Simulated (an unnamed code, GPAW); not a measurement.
# Work function of H-GaN-H chair bilayer, AA at several levels

Wanted: work functions and dipole of H-GaN-H chair bilayer, AA, with the cost of each level.

Program: GPAW 26.7.0 and the unnamed code. Level of theory: unnamed-code plane waves; layer without images along its normal, relaxation of atoms and in-plane cell, with D3(BJ) dispersion, in the first sound run; inputs show where later runs differ. Results are calculated unless marked as measured.

## (1) Set-up

The cell holds 8 atoms: 4 H, 2 N and 2 Ga. Its edges and angles: a = 3.184 Å, b = 3.184 Å, c = 24.687 Å, α = 90.0°, β = 90.0°, γ = 120.0°. Regions: layer 1: H-GaN-H chair, 4 atoms (2 H, 1 N and 1 Ga); layer 2: H-GaN-H chair, 4 atoms (2 H, 1 N and 1 Ga). Vacuum lies along c.

## (2) Relaxing the atoms

Forces are removed first; all later runs use this geometry.

input.yaml

```yaml
crystal:
  lattice:
    - [3.1845, 0.0, 0.0]
    - [-1.59225, 2.7578578984, 0.0]
    - [0.0, 0.0, 24.6866666667]
  atoms:
    - { symbol: H, position: [0.6666666667, 0.3333333333, 0.3240615717] }
    - { symbol: "N", position: [0.6666666667, 0.3333333333, 0.3653794221] }
    - { symbol: Ga, position: [0.3333333333, 0.6666666667, 0.3914393735] }
    - { symbol: H, position: [0.3333333333, 0.6666666667, 0.4534161491] }
    - { symbol: H, position: [0.6666666667, 0.3333333333, 0.5465838509] }
    - { symbol: "N", position: [0.6666666667, 0.3333333333, 0.5879017013] }
    - { symbol: Ga, position: [0.3333333333, 0.6666666667, 0.6139616527] }
    - { symbol: H, position: [0.3333333333, 0.6666666667, 0.6759384283] }
  periodic: [true, true, false]
kpoints:
  mp_grid: { grid: [12, 12, 1] }
hamiltonian:
  xc: pbe
  dispersion: d3bj
scf:
  occupations: { method: fermi_dirac, width: 0.05 }
relax:
  f_tol: 0.01
  max_steps: 90
  cell: {}
```

Command:

```console
> dft run input.yaml --threads 4 --pin off --max-ram 8192MiB --backend cpu --events-out ev --progress --plain --runs-dir out
```

Numbers of over 12 decimals in the logs are rounded to 6 here.

Output:

```text
Warning: crystal.periodic: the lattice vector that does not repeat stood 0.000° off the slab's normal, 24.687 Å along it as the deck builds it. The run solves the slab on a vector along the normal, 41.173 Å long, with every atom where it was (on the deck's vector they left 16.00 Å outside them, and the widest stretch free of ions among them is 2.30 Å). A fractional position that the run reports is one of the run's ce [...]
crystal.periodic: the lattice vector that does not repeat stood 0.000° off the slab's normal, 24.687 Å along it as the deck builds it. The run solves the slab on a vector along the normal, 41.173 Å long, with every atom where it was (on the deck's vector they left 16.00 Å outside them, and the widest stretch free of ions among them is 2.30 Å). A fractional position that the run reports is one of the run's cell, which [...]
Engine: dft, x86_64-unknown-linux-gnu
Pseudopotentials: kind: paw
Pseudopotential: H, paw, valence charge 1, recommended cutoff 420 eV (normal), H.paw
Pseudopotential: N, paw, valence charge 5, recommended cutoff 420 eV (normal), N.paw
Pseudopotential: Ga, paw, valence charge 13, recommended cutoff 420 eV (normal), Ga.paw
Functional definition: PBE
  parameter kappa = 0.804
  parameter beta = 0.066725
  exchange = pbe_x(kappa = kappa, mu = beta*pi^2/3)
  correlation = pbe_c(beta = beta)
Crystal: 8 atoms, lattice volume = 361.601 Å³
Basis set: ecut = 420 eV, 7133 PW (Γ), exchange–correlation on 48×48×576 points (8 copies of the dense FFT grid, shifted against one another)
Bands: 28, of which v1, the nominal top of the filled ones, is band 20 counted from 1 (19 counted from 0)
Symmetry: 6 space group operations
Space group: P3m1 (ITA 156), of the structure as read, at distance tolerance 7.1e-5 Å
k-points: 19 of 144 (time reversal used)
Non-local potential: H, projectors of the file, l = 0: 2, l = 1: 1
Non-local potential: N, projectors of the file, l = 0: 2, l = 1: 2, l = 2: 1
Non-local potential: Ga, projectors of the file, l = 0: 2, l = 1: 2, l = 2: 3, l = 3: 1
PAW form: soft (Blöchl's): semilocal exchange-correlation on the pseudo side does not see the compensation charge
PAW one-centre angular grid: H, 110 points (default); XC on 64 Gauss nodes
PAW one-centre angular grid: N, 110 points (default); XC on 64 Gauss nodes
PAW one-centre angular grid: Ga, 590 points (default); XC on 64 Gauss nodes
Initial density: superposition of atomic densities (neutral atoms: chi_scale 0, normalization atom), corrected by the library's trained network
Initial wavefunctions: pseudopotential atomic-orbital guess
Functional: x = pbe(κ = 0.804, μ = 0.219515), c = pbe(β = 0.066725)
SCF iter   1: F=—  HF=-8399.870605 eV  |F-HF|=—  |Δ(HF+E_count)|=         —  Δρ=1.58e-3  dr2=1.79e-1  ethr=1.77e-3  ⟨swp⟩=11.5  Hψ=3639  notcnv=0  defer=19
preconditioner: auto → Resta (q_TF=auto, 1.890 Å⁻¹)  ε∞=1.6  [insulator: Δε(μ)=1.716 eV  Ē_g=15.699 eV  σ=0.050 eV  W_gap=1.00  n_scr=24 (ndim 8)  ℏωp=12.4 eV  f_vac=0.738  D(μ)=0.00/eV (n_scr^D=0)  ε∞_Penn≈1.6  vacuum switching on, ρ_ref=1.8e-2 e/Å³]
SCF iter   2: F=—  HF=-8399.828961 eV  |F-HF|=—  |Δ(HF+E_count)|=   4.16e-2  Δρ=2.91e-3  dr2=5.83e-1  ethr=4.49e-4  ⟨swp⟩=4.1  Hψ=1018  notcnv=0  defer=42  recentre
preconditioner: auto → LDOS  [insulator: Δε(μ)=0.222 eV  Ē_g=14.914 eV  σ=0.050 eV  W_gap=0.52  n_scr=24 (ndim 8)  ℏωp=12.4 eV  f_vac=0.739  D(μ)=1.55/eV (n_scr^D=10)  ε∞_Penn≈1.7  β→1.0]
SCF iter   3: F=—  HF=-8399.844741 eV  |F-HF|=—  |Δ(HF+E_count)|=   1.58e-2  Δρ=1.02e-3  dr2=1.14e-1  ethr=4.49e-4  ⟨swp⟩=3.8  Hψ=934  notcnv=0  defer=46
SCF iter   4: F=—  HF=-8399.817660 eV  |F-HF|=—  |Δ(HF+E_count)|=   2.71e-2  Δρ=7.39e-4  dr2=4.53e-2  ethr=2.84e-4  ⟨swp⟩=3.3  Hψ=854  notcnv=0  defer=46
SCF iter   5: F=—  HF=-8399.812895 eV  |F-HF|=—  |Δ(HF+E_count)|=   4.76e-3  Δρ=1.07e-3  dr2=1.11e-1  ethr=1.13e-4  ⟨swp⟩=3.9  Hψ=786  notcnv=0  defer=46  recentre
SCF iter   6: F=—  HF=-8399.811778 eV  |F-HF|=—  |Δ(HF+E_count)|=   1.12e-3  Δρ=4.33e-4  dr2=2.14e-2  ethr=1.13e-4  ⟨swp⟩=2.6  Hψ=814  notcnv=0  defer=42
SCF iter   7: F=—  HF=-8399.809057 eV  |F-HF|=—  |Δ(HF+E_count)|=   2.72e-3  Δρ=1.15e-4  dr2=2.08e-4  ethr=5.34e-5  ⟨swp⟩=2.1  Hψ=690  notcnv=0  defer=42
SCF iter   8: F=—  HF=-8399.809025 eV  |F-HF|=—  |Δ(HF+E_count)|=   3.28e-5  Δρ=3.82e-5  dr2=4.89e-6  ethr=5.19e-7  ⟨swp⟩=2.7  Hψ=1033  notcnv=0  defer=40
SCF iter   9: F=—  HF=-8399.809041 eV  |F-HF|=—  |Δ(HF+E_count)|=   1.60e-5  Δρ=1.11e-5  dr2=4.82e-6  ethr=1.22e-8  ⟨swp⟩=3.0  Hψ=1071  notcnv=0  defer=40
SCF iter  10: F=—  HF=-8399.809041 eV  |F-HF|=—  |Δ(HF+E_count)|=   1.45e-7  Δρ=8.07e-6  dr2=2.05e-6  ethr=1.21e-8  ⟨swp⟩=2.0  Hψ=575  notcnv=0  defer=40
SCF iter  11: F=—  HF=-8399.809041 eV  |F-HF|=—  |Δ(HF+E_count)|=   4.15e-9  Δρ=4.89e-6  dr2=2.05e-6  ethr=5.13e-9  ⟨swp⟩=1.5  Hψ=528  notcnv=0  defer=40
SCF iter  12: F=—  HF=-8399.809041 eV  |F-HF|=—  |Δ(HF+E_count)|=   1.02e-7  Δρ=2.26e-6  dr2=2.27e-7  ethr=5.12e-9  ⟨swp⟩=1.1  Hψ=498  notcnv=0  defer=40
SCF iter  13: F=-8399.809041 eV  HF=-8399.809041 eV  |F-HF|=1.46e-8  |Δ(HF+E_count)|=   1.05e-8  Δρ=6.16e-7  dr2=1.85e-8  ethr=2.50e-10  ⟨swp⟩=5.2  Hψ=1911  notcnv=0
SCF 1 converged in 13 iterations: F = -8399.809041 eV  dr2 = 1.85e-8
  greatest PAW one-centre occupation: 0.995 electrons in one spin orbital (limit 2), on the Ga atom at site 2 (counted from 0), in its partial waves of l = 2
relax step   1: F+E_penalty+E_count = -8399.80904068 eV  Δ(F+E_penalty+E_count) = +0.000e0 eV  max|allowed force component| = 9.484e-1 eV/Å  Δτ_max = 0.0000 Å  P = +4.069 N/m  Ω = 361.601 Å³  fix = [c, alpha, beta]  reactions: c +0.000 N/m  (13 SCF iters, dr2 threshold 1.00e-7 eV, accepted)
Crystal: 8 atoms, lattice volume = 359.427 Å³
Basis set: ecut = 420 eV, 7025 PW (Γ), exchange–correlation on 48×48×576 points (8 copies of the dense FFT grid, shifted against one another)
Initial density: handed on by an earlier stage of this run
Initial wavefunctions: those handed on with the density
iter 1 solved again at ethr=1.65e-3 eV; its pass at ethr=3.10e-3 eV (dr2=6.59e-1 eV) is discarded
SCF iter   1: F=—  HF=-8400.080744 eV  |F-HF|=—  |Δ(HF+E_count)|=         —  Δρ=1.70e-2  dr2=6.82e-1  ethr=1.65e-3  ⟨swp⟩=1.9  Hψ=3891  notcnv=0
preconditioner: auto → LDOS  [metal: Δε(μ)=0.110 eV  Ē_g=14.899 eV  σ=0.050 eV  W_gap=0.46  n_scr=24 (ndim 8)  ℏωp=12.4 eV  f_vac=0.747  D(μ)=0.21/eV (n_scr^D=4)  β→1.0]
SCF iter   2: F=—  HF=-8400.100633 eV  |F-HF|=—  |Δ(HF+E_count)|=   1.99e-2  Δρ=8.27e-3  dr2=5.51e-1  ethr=1.65e-3  ⟨swp⟩=3.9  Hψ=1526  notcnv=0  defer=13
[...]
SCF iter   5: F=—  HF=-8399.953697 eV  |F-HF|=—  |Δ(HF+E_count)|=   1.12e-4  Δρ=7.15e-4  dr2=9.31e-3  ethr=3.31e-5  ⟨swp⟩=2.4  Hψ=784  notcnv=0  defer=50
SCF iter   6: F=—  HF=-8399.952469 eV  |F-HF|=—  |Δ(HF+E_count)|=   1.23e-3  Δρ=2.10e-4  dr2=3.64e-3  ethr=2.33e-5  ⟨swp⟩=2.2  Hψ=722  notcnv=0  defer=50
SCF iter   7: F=—  HF=-8399.952391 eV  |F-HF|=—  |Δ(HF+E_count)|=   7.73e-5  Δρ=1.57e-4  dr2=1.37e-3  ethr=9.09e-6  ⟨swp⟩=2.4  Hψ=735  notcnv=0  defer=46
SCF iter   8: F=—  HF=-8399.952560 eV  |F-HF|=—  |Δ(HF+E_count)|=   1.69e-4  Δρ=6.07e-5  dr2=2.14e-5  ethr=3.42e-6  ⟨swp⟩=2.7  Hψ=757  notcnv=0  defer=46
SCF iter   9: F=—  HF=-8399.952699 eV  |F-HF|=—  |Δ(HF+E_count)|=   1.39e-4  Δρ=4.45e-5  dr2=1.54e-4  ethr=5.34e-8  ⟨swp⟩=2.9  Hψ=1102  notcnv=0  defer=47
SCF iter  10: F=—  HF=-8399.952716 eV  |F-HF|=—  |Δ(HF+E_count)|=   1.68e-5  Δρ=2.39e-5  dr2=1.59e-5  ethr=5.34e-8  ⟨swp⟩=3.2  Hψ=930  notcnv=0  defer=47
SCF iter  11: F=—  HF=-8399.952715 eV  |F-HF|=—  |Δ(HF+E_count)|=   1.00e-6  Δρ=8.10e-6  dr2=3.13e-6  ethr=3.96e-8  ⟨swp⟩=1.4  Hψ=550  notcnv=0  defer=47
SCF iter  12: F=-8399.952715 eV  HF=-8399.952715 eV  |F-HF|=4.63e-8  |Δ(HF+E_count)|=   2.11e-7  Δρ=1.82e-6  dr2=1.76e-8  ethr=2.00e-9  ⟨swp⟩=4.7  Hψ=2270  notcnv=0
SCF 3 converged in 12 iterations: F = -8399.952715 eV  dr2 = 1.76e-8
relax step   3: F+E_penalty+E_count = -8399.95271504 eV  Δ(F+E_penalty+E_count) = -1.924e-2 eV  max|allowed force component| = 6.035e-2 eV/Å  Δτ_max = 0.1632 Å  P = +0.470 N/m  Ω = 364.139 Å³  energy of the carried Pulay correction = -1.467e-3 eV  fix = [c, alpha, beta]  reactions: c +0.000 N/m  (12 SCF iters, dr2 threshold 8.00e-7 eV, accepted)
[...]
relax step   4: F+E_penalty+E_count = -8399.95322804 eV  Δ(F+E_penalty+E_count) = -5.130e-4 eV  max|allowed force component| = 1.740e-2 eV/Å  Δτ_max = 0.0631 Å  P = -0.081 N/m  Ω = 366.476 Å³  energy of the carried Pulay correction = -2.808e-3 eV  fix = [c, alpha, beta]  reactions: c -0.000 N/m  (8 SCF iters, dr2 threshold 2.28e-7 eV, accepted)
[...]
relax step   5: F+E_penalty+E_count = -8399.95344857 eV  Δ(F+E_penalty+E_count) = -2.205e-4 eV  max|allowed force component| = 8.665e-3 eV/Å  Δτ_max = 0.0244 Å  P = -0.025 N/m  Ω = 366.386 Å³  energy of the carried Pulay correction = -2.756e-3 eV  fix = [c, alpha, beta]  reactions: c -0.000 N/m  (9 SCF iters, dr2 threshold 1.89e-8 eV, accepted)
Initial wavefunctions: pseudopotential atomic-orbital guess (no wavefunctions were taken with the density)
iter 1 solved again at ethr=5.82e-7 eV; its pass at ethr=3.10e-3 eV (dr2=2.33e-4 eV) is discarded
SCF iter   1: F=—  HF=-8399.952333 eV  |F-HF|=—  |Δ(HF+E_count)|=         —  Δρ=1.28e-4  dr2=1.39e-4  ethr=5.82e-7  ⟨swp⟩=4.9  Hψ=5779  notcnv=0
preconditioner: auto → LDOS  [metal: Δε(μ)=0.078 eV  Ē_g=14.875 eV  σ=0.050 eV  W_gap=0.33  n_scr=24 (ndim 8)  ℏωp=12.3 eV  f_vac=0.753  D(μ)=0.23/eV (n_scr^D=4)  β→1.0]
SCF iter   2: F=—  HF=-8399.956390 eV  |F-HF|=—  |Δ(HF+E_count)|=   4.06e-3  Δρ=4.64e-5  dr2=1.20e-4  ethr=3.48e-7  ⟨swp⟩=2.7  Hψ=874  notcnv=0  defer=2
SCF iter   3: F=—  HF=-8399.956233 eV  |F-HF|=—  |Δ(HF+E_count)|=   1.57e-4  Δρ=1.59e-5  dr2=4.02e-6  ethr=2.99e-7  ⟨swp⟩=2.3  Hψ=630  notcnv=0  defer=3
SCF iter   4: F=—  HF=-8399.956342 eV  |F-HF|=—  |Δ(HF+E_count)|=   1.09e-4  Δρ=1.17e-5  dr2=7.51e-6  ethr=1.00e-8  ⟨swp⟩=2.3  Hψ=695  notcnv=0  defer=3
SCF iter   5: F=—  HF=-8399.956357 eV  |F-HF|=—  |Δ(HF+E_count)|=   1.51e-5  Δρ=8.59e-6  dr2=4.19e-6  ethr=1.00e-8  ⟨swp⟩=1.2  Hψ=546  notcnv=0  defer=3
SCF iter   6: F=—  HF=-8399.956368 eV  |F-HF|=—  |Δ(HF+E_count)|=   1.09e-5  Δρ=4.79e-6  dr2=1.19e-6  ethr=1.00e-8  ⟨swp⟩=1.2  Hψ=522  notcnv=0  defer=4
SCF iter   7: F=—  HF=-8399.956388 eV  |F-HF|=—  |Δ(HF+E_count)|=   2.03e-5  Δρ=2.55e-6  dr2=4.75e-7  ethr=2.96e-9  ⟨swp⟩=1.6  Hψ=557  notcnv=0  defer=4
SCF iter   8: F=—  HF=-8399.956389 eV  |F-HF|=—  |Δ(HF+E_count)|=   3.37e-7  Δρ=8.46e-7  dr2=1.79e-8  ethr=1.19e-9  ⟨swp⟩=1.6  Hψ=533  notcnv=0  defer=4
SCF iter   9: F=—  HF=-8399.956389 eV  |F-HF|=—  |Δ(HF+E_count)|=   5.46e-7  Δρ=3.98e-7  dr2=7.32e-9  ethr=4.47e-11  ⟨swp⟩=3.8  Hψ=1057  notcnv=0  defer=4
SCF iter  10: F=—  HF=-8399.956389 eV  |F-HF|=—  |Δ(HF+E_count)|=   3.69e-8  Δρ=2.72e-7  dr2=5.11e-9  ethr=1.83e-11  ⟨swp⟩=1.2  Hψ=517  notcnv=0  defer=4
SCF iter  11: F=-8399.956389 eV  HF=-8399.956389 eV  |F-HF|=2.29e-8  |Δ(HF+E_count)|=   3.50e-9  Δρ=3.60e-8  dr2=6.02e-12  ethr=1.00e-12  ⟨swp⟩=8.7  Hψ=3535  notcnv=0
SCF 6 converged in 11 iterations: F = -8399.956389 eV  dr2 = 6.02e-12
relax step   6: F+E_penalty+E_count = -8399.95638935 eV  Δ(F+E_penalty+E_count) = -2.941e-3 eV  max|allowed force component| = 9.017e-3 eV/Å  Δτ_max = 0.0000 Å  P = +0.027 N/m  Ω = 366.386 Å³  fix = [c, alpha, beta]  reactions: c +0.000 N/m  stress off target by 2.73e-2 N/m on what of the cell is left free  SCF on the basis re-selected at this cell (its energy is not comparable with the rows above)  (11 SCF iters)
basis re-selected at this cell: Δ(F+E_penalty+E_count) = -2.941e-3 eV, ΔP = +0.053 N/m vs the last step (what re-selecting the basis moved, of the pressure what is left beyond the Pulay correction that the steps carried, after the strain that the cell walked since its last selection, with what the two solves' SCF thresholds leave and, on support functions, any second-order correction that the steps lacked; it is no m [...]
SCF converged after 11 iterations
Free energy (F): -8399.956389 eV
Harris-Foulkes:  -8399.956389 eV  (|F-HF|=2.29e-8)
Internal energy: -8399.954598 eV  (E = F + TS)
E sigma→0 (E₀):  -8399.955494 eV
Entropy (-TS):   -0.001791 eV (-0.224 meV/atom)
Fermi energy:    -4.350064 eV
--- Per-component energies (eV) ---
  E_band       = -588.590923
  E_kinetic    = 547.782068
  E_local      = -125722.742787  (includes V_loc(G=0)·N_el)
  E_nonlocal   = 951.361167
  E_hartree    = 62409.400255
  E_xc         = -292.555448
  E_vxc        = -312.950234  (∫ρ·V_xc dr)
  E_paw        = -4239.066881  (= ΣΔE_a)
  E_vpaw       = -870.836204  (= ΣTr[D̂ρ^β])
  E_aug_tail   = -0.005023  (compensation charges beyond the density's cutoff)
  E_ewald      = 57946.597652
  E_disp       = -0.725601  (pairwise vdW)
  E_smearing   = -0.001791  (= −TS)
  E_closure    = 0.000000  (closes the sum)
  Σ components = -8399.956389   (vs F -8399.956389, Δ=0.00e0)
--- Forces (eV/Å), atoms counted from 1 ---
  atom   1  H      0.00000000    -0.00000000    -0.00274961
  atom   2  N     -0.00000000    -0.00000000    -0.00318252
  atom   3  Ga     0.00000000    -0.00000000     0.00728038
  atom   4  H      0.00000000     0.00000000     0.00166062
  atom   5  H      0.00000000    -0.00000000    -0.00422139
  atom   6  N      0.00000000     0.00000000    -0.00863631
  atom   7  Ga     0.00000000    -0.00000000     0.00901661
  atom   8  H      0.00000000     0.00000000     0.00083232
  max |Σ_I F_I| component: 9.16e-8 eV/Å
--- 2D stress c σ (N/m, compression-positive) ---
        0.027255      -0.000000      -0.000000
        0.000000       0.027255      -0.000000
       -0.000000      -0.000000       0.000000
  P = ½ c Tr σ = 0.0273 N/m
--- Relaxed structure (5 steps of the walk, 5 accepted, 1 SCFs on fresh bases) ---
  F+E_penalty+E_count = -8399.95638935 eV   max|allowed force component| = 9.017e-3 eV/Å   (the final SCF, on the basis selected at the relaxed cell)
  cell:  # Å, volume = 366.3864 Å³
    - [3.205504, 0, 0]
    - [-1.602752, 2.776048, 0]
    - [0, 0, 41.173333]
  atoms:
    - { symbol: H, position: [0.666667, 0.333333, 0.201296] }
    - { symbol: N, position: [0.666667, 0.333333, 0.226178] }
    - { symbol: Ga, position: [0.333333, 0.666667, 0.243620] }
    - { symbol: H, position: [0.333333, 0.666667, 0.281253] }
    - { symbol: H, position: [0.666667, 0.333333, 0.318538] }
    - { symbol: N, position: [0.666667, 0.333333, 0.343402] }
    - { symbol: Ga, position: [0.333333, 0.666667, 0.360832] }
    - { symbol: H, position: [0.333333, 0.666667, 0.398424] }
```

Wall time 21 s (4 threads of Intel Xeon Platinum 8488C (Sapphire Rapids), shared host); peak memory 0.77 GiB.

Step by step:

```tsv
step	energy less that of the first step (eV)	largest force component (eV/Å)	volume (Å³)
1	0.0000	0.9484	361.60
2	-0.1244	0.1520	359.43
3	-0.1437	0.0604	364.14
4	-0.1442	0.0174	366.48
5	-0.1444	0.0087	366.39
6*	-0.1473	0.0090	366.39
```

Relaxation steps marked * repeat the geometry before them on a plane-wave basis chosen anew for their cell, so energy and pressure can jump there.

Forces are held to the 6 operations that the run works with; a distortion that breaks them can't arise in this run.

```tsv
cell as run	before	after	change
a (Å)	3.184	3.206	+0.7 %
b (Å)	3.184	3.206	+0.7 %
```

The atoms that moved most (Å, along periodic axes as changes of fractional coordinates times the final cell, across vacuum about the mean position):

```tsv
atom	dx	dy	dz	length
H4	0.000	0.000	0.387	0.387
H5	0.000	0.000	-0.378	0.378
N6	0.000	0.000	-0.374	0.374
Ga3	0.000	0.000	0.367	0.367
Ga7	0.000	0.000	-0.300	0.300
N2	0.000	0.000	0.292	0.292
H1	0.000	0.000	0.288	0.288
H8	0.000	0.000	-0.282	0.282
```

Numbers from this step:

```yaml
free_energy: -8399.9564 eV
smearing_term_ts: 0.001791 eV
gap_by_band_count: 0.1066 eV
symmetry_operations: 6
```

The relaxation lowered the energy of the cell by 0.147 eV.

(Part 1 of 3 ends here.)

[Logs are printed without paths, hosts, clocks, repeated set-up lines and the standing remarks that a program may print on its own settings, such as how far it seeks lower states.]

[Hosts, paths, dates, database ids (printed as entryN), source tags and the programs' standing remarks are cut or masked in the printed files.]
